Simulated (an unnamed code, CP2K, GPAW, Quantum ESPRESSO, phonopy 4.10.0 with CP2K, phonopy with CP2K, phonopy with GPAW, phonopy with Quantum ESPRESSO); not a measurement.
# BaGeTe3 (Pm-3m): frozen phonons in the unit cell, part 2 of 2

Is this structure of BaGeTe3 (Pm-3m) stable at the zone centre, and do the programs agree?

Quantum ESPRESSO 7.5; DFT LDA, scalar-relativistic, plane waves, PseudoDojo norm-conserving pseudopotentials (first level; the others are named where they enter).

So far, highest optical zone-centre mode (no LO-TO term) (cm⁻¹): step 5 (from forces to phonons, Quantum ESPRESSO LDA (own cell)) 151; step 7 (from forces to phonons, GPAW LDA) 148.

The structure was built from a prototype and need not be the compound's stable phase.

**10. Displaced cells, CP2K GFN1-xTB**

Extended tight binding keeps a minimal basis and fitted matrix elements, to save cost against DFT; its parameters were fitted to molecules.

This step: GFN1-xTB tight binding, periodic (CP2K 2026.2).

The input, forces.py:

```python
import os
import numpy as np
from ase.io import read, write
from ase.calculators.cp2k import CP2K
from glob import glob

INP = '''&FORCE_EVAL
 &DFT
  &QS
   METHOD xTB
   EPS_DEFAULT 1E-12
   &XTB
    GFN_TYPE 1
    DO_EWALD T
    CHECK_ATOMIC_CHARGES F
   &END
  &END
  &POISSON
   &EWALD
    EWALD_TYPE SPME
    ALPHA 1.0
    GMAX 75
   &END
  &END
  &KPOINTS
   SCHEME MONKHORST-PACK 8 8 8
   GAMMA_CENTERED T
  &END
  &SCF
   EPS_SCF 1E-6
   SCF_GUESS ATOMIC
   ADDED_MOS 10
   &DIAGONALIZATION
   &END
   &MIXING
    METHOD BROYDEN_MIXING
    ALPHA 0.2
    NBUFFER 10
   &END
   &SMEAR
    METHOD FERMI_DIRAC
    ELECTRONIC_TEMPERATURE 1160
   &END
  &END
 &END
&END'''

def calculator(label):
    return CP2K(command='mpirun -n 4 cp2k.psmp -s', label=label, xc=None, basis_set=None, basis_set_file=None, potential_file=None,
                pseudo_potential=None, cutoff=None, max_scf=200, poisson_solver=None, stress_tensor=False, print_level='MEDIUM', inp=INP)

forces = []
for name in sorted(glob('POSCAR-*')):
    atoms = read(name, format='vasp')
    atoms.calc = calculator(name.replace('POSCAR', 'disp'))
    forces.append(atoms.get_forces())
    print(name, 'energy', round(atoms.get_potential_energy(), 6), 'eV  largest force', round(float(abs(forces[-1]).max()), 5), 'eV/A', flush=True)
    atoms.calc.close()
np.save('forces.npy', np.array(forces))
```

The input, POSCAR:

```
Ba Ge Te
 1.0000000000000000
     5.4229110999999994    0.0000000000000000    0.0000000000000000
     0.0000000000000000    5.4229110999999994    0.0000000000000000
     0.0000000000000000    0.0000000000000000    5.4229110999999994
 Ba  Ge  Te 
   1   1   3
Direct
  0.0000000000000000  0.0000000000000000  0.0000000000000000
  0.5000000000000000  0.5000000000000000  0.5000000000000000
  0.5000000000000000  0.5000000000000000  0.0000000000000000
  0.5000000000000000  0.0000000000000000  0.5000000000000000
  0.0000000000000000  0.5000000000000000  0.5000000000000000
```

The input, displace.py:

```python
import phonopy
from phonopy.interface.calculator import read_crystal_structure, write_supercells_with_displacements

cell, info = read_crystal_structure('POSCAR', interface_mode='vasp')
ph = phonopy.Phonopy(cell, supercell_matrix=[1, 1, 1], primitive_matrix='P')
ph.generate_displacements(distance=0.03)
write_supercells_with_displacements('vasp', ph.supercell, ph.supercells_with_displacements)
ph.save('phonopy_disp.yaml')
print(len(ph.supercells_with_displacements), 'displaced supercells of', len(ph.supercell), 'atoms')
```

Command:

```
> python displace.py
> python forces.py
```

The largest force components lie between 0.080 and 0.11 eV/Å.

**11. From forces to phonons, CP2K GFN1-xTB**

The input, phonons.py:

```python
import numpy as np
import phonopy

ph = phonopy.load('phonopy_disp.yaml', produce_fc=False, is_nac=False)
f = np.load('forces.npy')
ph.forces = f - f.mean(axis=1, keepdims=True)
ph.produce_force_constants()
ph.symmetrize_force_constants()
ph.run_qpoints([[0, 0, 0]])
print('THz', np.round(ph.qpoints.frequencies[0], 3))
ph.set_irreps([0, 0, 0], degeneracy_tolerance=0.05)
ph.show_irreps()
```

Command:

```
> python phonons.py
```

Numbers from this step:

```
highest optical zone-centre mode (no LO-TO term) : 120.8 cm⁻¹
lowest optical zone-centre mode                  : -124.5 cm⁻¹
```

No LO-TO term; unit eigenvectors of the mass-weighted matrix. The modes at Γ (shares of kinetic energy by element, %) (negative means imaginary):

| mode | frequency (cm⁻¹) | symmetry | Ba % | Ge % | Te % |
| --- | --- | --- | --- | --- | --- |
| 1 | -124.5 | T1u | 42 | 55 | 3 |
| 2 | -124.5 | T1u | 42 | 55 | 3 |
| 3 | -124.5 | T1u | 42 | 55 | 3 |
| 4 | -48.3 | T1u | 34 | 23 | 43 |
| 5 | -48.3 | T1u | 34 | 23 | 43 |
| 6 | -48.3 | T1u | 34 | 23 | 43 |
| 7 | -14.8 | T2u | 0 | 0 | 100 |
| 8 | -14.8 | T2u | 0 | 0 | 100 |
| 9 | -14.8 | T2u | 0 | 0 | 100 |
| 10 | 0.0 | T1u | 23 | 12 | 65 |
| 11 | 0.0 | T1u | 23 | 12 | 65 |
| 12 | 0.0 | T1u | 23 | 12 | 65 |
| 13 | 120.8 | T1u | 1 | 10 | 89 |
| 14 | 120.8 | T1u | 1 | 10 | 89 |
| 15 | 120.8 | T1u | 1 | 10 | 89 |

Displacements in mode 2 (-124.5 cm⁻¹), the largest set to 1:
```
Ba1  0.00 -0.63 -0.18
Ge2  0.00  1.00  0.28
Te3  0.00 -0.03  0.05
Te4  0.00  0.17 -0.01
Te5  0.00 -0.03 -0.01
```

Displacements in mode 14 (120.8 cm⁻¹), the largest set to 1:
```
Ba1  0.00 -0.12  0.01
Ge2  0.00 -0.48  0.03
Te3  0.00 -0.30 -0.06
Te4  0.00  1.00  0.02
Te5  0.00 -0.30  0.02
```

The highest optical mode goes from 151 cm⁻¹ in the first level to 121 cm⁻¹ in the same cell, which was relaxed with LDA and not with GFN1-xTB.

**12. Side by side: Quantum ESPRESSO LDA PseudoDojo 70 (own cell) and CP2K GFN1-xTB**

Numbers from this step:

| Property | Result |
| --- | --- |
| root-mean-square difference | 66.46 cm⁻¹ |
| largest difference | 91.74 cm⁻¹ |

Optical modes, paired by symmetry label. Frequencies side by side, by row:

```csv
q (reciprocal lattice),mode,Quantum ESPRESSO LDA PseudoDojo 70 (own cell) (cm⁻¹),CP2K GFN1-xTB (cm⁻¹)
0 0 0,1,-43.2,-124.5
0 0 0,2,-43.2,-124.5
0 0 0,3,-43.2,-124.5
0 0 0,7,26.65,-14.81
0 0 0,8,26.65,-14.81
0 0 0,9,26.65,-14.81
0 0 0,10,43.4,-48.34
0 0 0,11,43.4,-48.34
0 0 0,12,43.4,-48.34
0 0 0,13,151.2,120.8
0 0 0,14,151.2,120.8
0 0 0,15,151.2,120.8
```

The largest difference on the solved modes is 91.7 cm⁻¹, 61 % of the first level's highest frequency, on a mode that goes from 43 to 48i cm⁻¹.

**13. The ladder**

Results are set side by side.

Optical modes at the zone centre, no LO-TO term. Levels:

```
                                        level  volume (Å³/atom)  highest (cm⁻¹)  median (cm⁻¹)  lowest optical (cm⁻¹)  imaginary modes
Quantum ESPRESSO LDA PseudoDojo 70 (own cell)             31.89           151.2             35                  -43.2                3
                                 GPAW LDA 600             31.89           148.4           35.4                  -43.2                3
                                CP2K GFN1-xTB             31.89           120.8          -31.6                 -124.5                9
```

The highest mode spans 120.8 to 151.2 cm⁻¹ over the rows.

**14. Summary of results**

```
space group after relaxation                                                   : Pm-3m
highest and lowest optical mode, Quantum ESPRESSO LDA PseudoDojo 70 (own cell) : 151 and -43 cm⁻¹
highest and lowest optical mode, GPAW LDA 600                                  : 148 and -43 cm⁻¹
highest and lowest optical mode, CP2K GFN1-xTB                                 : 121 and -124 cm⁻¹
highest optical zone-centre mode (no LO-TO term) (first level)                 : 151.2 cm⁻¹
```

In words: With Quantum ESPRESSO LDA the optical modes of BaGeTe3 at the zone centre run from 43i to 151 cm⁻¹, so the structure is a saddle point at this level. In the first level's cell, GPAW LDA 600 misses Quantum ESPRESSO LDA PseudoDojo 70 by 0.95 %, and CP2K GFN1-xTB, the farthest, misses it by 44 % of its highest frequency (root mean square). GPAW LDA 600 and CP2K GFN1-xTB stand 44 % apart by the same measure. Imaginary modes count as negative numbers here; near zero a small change of the force constants moves a frequency far, so these shares overstate differences in soft modes and another measure could rank the levels otherwise. Where modes are paired by rank, a crossing of modes can hide larger changes than these shares show. No phonons were obtained from GPAW LDA dzp. Every level has imaginary modes at the zone centre, so this structure is a saddle point. Fitted and semiempirical models are trusted only near the systems that they were fitted to. These are harmonic frequencies at zero temperature: anharmonic shifts and linewidths and thermal expansion are left out. Spin-orbit coupling is left out, which can matter for the heavy elements here. The functional closes or nearly closes the gap here, so the crystal was run with smearing as for a metal, whatever it is in nature. The unnamed code's run uses PAW files made for PBE under another functional. The structure is a hypothetical one, built on a prototype. The electrons are smeared by 0.0999611 and 0.1 eV in the forces, which acts like an electron temperature; in a metal or semimetal, modes can move by several per cent with it and with the k mesh.

[Host names and launcher messages were left out of these logs when they were recorded.]

[Logs are printed without paths, hosts, clocks, repeated set-up lines and the standing remarks that a program may print on its own settings, such as how far it seeks lower states.]

[Hosts, paths, dates, database ids (printed as entryN), source tags and the programs' standing remarks are cut or masked in the printed files.]
